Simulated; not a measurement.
# Calculated records

**Rb2MgMnF6 (Mn on 50 % of the Mg sites, one arrangement): spectral function in the small cell's zone**

Symmetry: P4/mmm, No. 123, tetragonal system. The conventional cell has a = 5.893 Å, b = 5.893 Å, c = 4.167 Å, α = 90.00°, β = 90.00°, γ = 90.00°. Nearest to Rb lie 12 F at 2.95 Å. Nearest to Mn lie 6 F at 2.08 to 2.15 Å. Nearest to Mg lie 6 F at 2.01 to 2.08 Å. F has 2 Mn at 2.08 Å and 4 Rb at 2.95 Å nearest. Nearest to F lie 2 Mg at 2.08 Å and 4 Rb at 2.95 Å. Nearest to F lie 1 Mg at 2.01 Å and 1 Mn at 2.15 Å and 4 Rb at 2.95 Å. It derives from RbMgF3. Farther neighbours and most contacts between anions are not listed.

```yaml
method: DFT, PBEsol+U, plane-wave PAW, default files, scalar-relativistic
program: unnamed code
settings_of_one_run: cutoff 420 eV, 4×4×4 k-mesh, Fermi-Dirac occupations, smearing width 0.02 eV, collinear spin, photon energies (21.2, 100, 900, 1486.7, 8047.8) eV, gaussian fwhm 0.35 eV, lorentzian fwhm at zero 0.2 eV, lorentzian slope 0.08 eV per eV, sample temperature 300 K, light unpolarised, analyser angle 45 deg from the beam (unpolarised) or the polarisation (linear), emission gaussian fwhm 0.3 eV, DOS method Gaussian, spectral half width 0.05 eV, supercell matrix ([1, -1, -1], [-1, 1, -1], [1, 1, 1]), primitive lattice ([4.166645, 0.0, 0.0], [0.0, 4.166645, 0.0], [0.0, 0.0, 4.166645]) Å, paw, PAW set soft 2, starting moments on Mn, summing to 8 μB
cost: 4 runs, 12 min in all on 4 threads of Arm Neoverse V2, shared host (the runs of this entry)
notes: The structure was built from a prototype and need not be the compound’s stable phase. In doubt: warnings of the run leave room for a lower electronic state, so energies may not be the lowest and differences between runs may mislead. The run is spin-polarised, with a total moment of 10.00 μB a cell (absolute 10.01). The program’s warnings: moment headroom below auto and other magnetic order. The metal moments are parallel here, while many such compounds order antiferromagnetically, which changes gaps and band edges. Semilocal Kohn–Sham gaps are too small.
least_gap_of_the_main_run_on_its_meshes_and_path: 3.70 eV
valence_top_among_the_solved_points: 0.00 eV, weight 0.50 at (0.00, 0.50, 0.50) of the small cell's zone
conduction_bottom_among_the_solved_points: 3.70 eV, weight 0.96 at (0.00, 0.00, 0.00) of the small cell's zone
weight_of_the_stored_levels_near_the_edges_6_ev_each_way_at_most_held_by_levels_of_under_half_a_state: 17 %, in 11.6 levels a point
strongest_listed_peak_within_13_ev_of_the_zero_at_1486p7_ev: 8.9 eV binding, mostly Rb 4p
strongest_listed_peak_within_13_ev_of_the_zero_at_21p2_ev: 3.0 eV binding, mostly F 2p
mn_3d_centre_of_the_filled_part: -3.27 eV (5.2 states an atom)
```

In Rb2MgMnF6 (Mn on 50 % of the Mg sites, one arrangement), 48 % of the unfolded weight of the stored levels near the edges (6 eV each way at most) lies in levels of weight 0.8 or more, which follow one band of the small cell, and 17 % in levels under 0.5 (counting the strongest levels, 40 or so a point); close or degenerate levels can share a band's weight without a visible splitting, and the cell has a gap of 3.70 eV. At 1486.7 eV the valence spectrum has its highest listed peak within 13 eV at 8.9 eV (Rb 4p).

[Logs are printed without paths, hosts, clocks, repeated set-up lines and the standing remarks that a program may print on its own settings, such as how far it seeks lower states.]

[Hosts, paths, dates, database ids (printed as entryN), source tags and the programs' standing remarks are cut or masked in the printed files.]

[Maps of the electrostatic potential energy from the program leave out the sawtooth potential of an applied field or a dipole correction, so their vacuum need not be flat; work functions include it.]
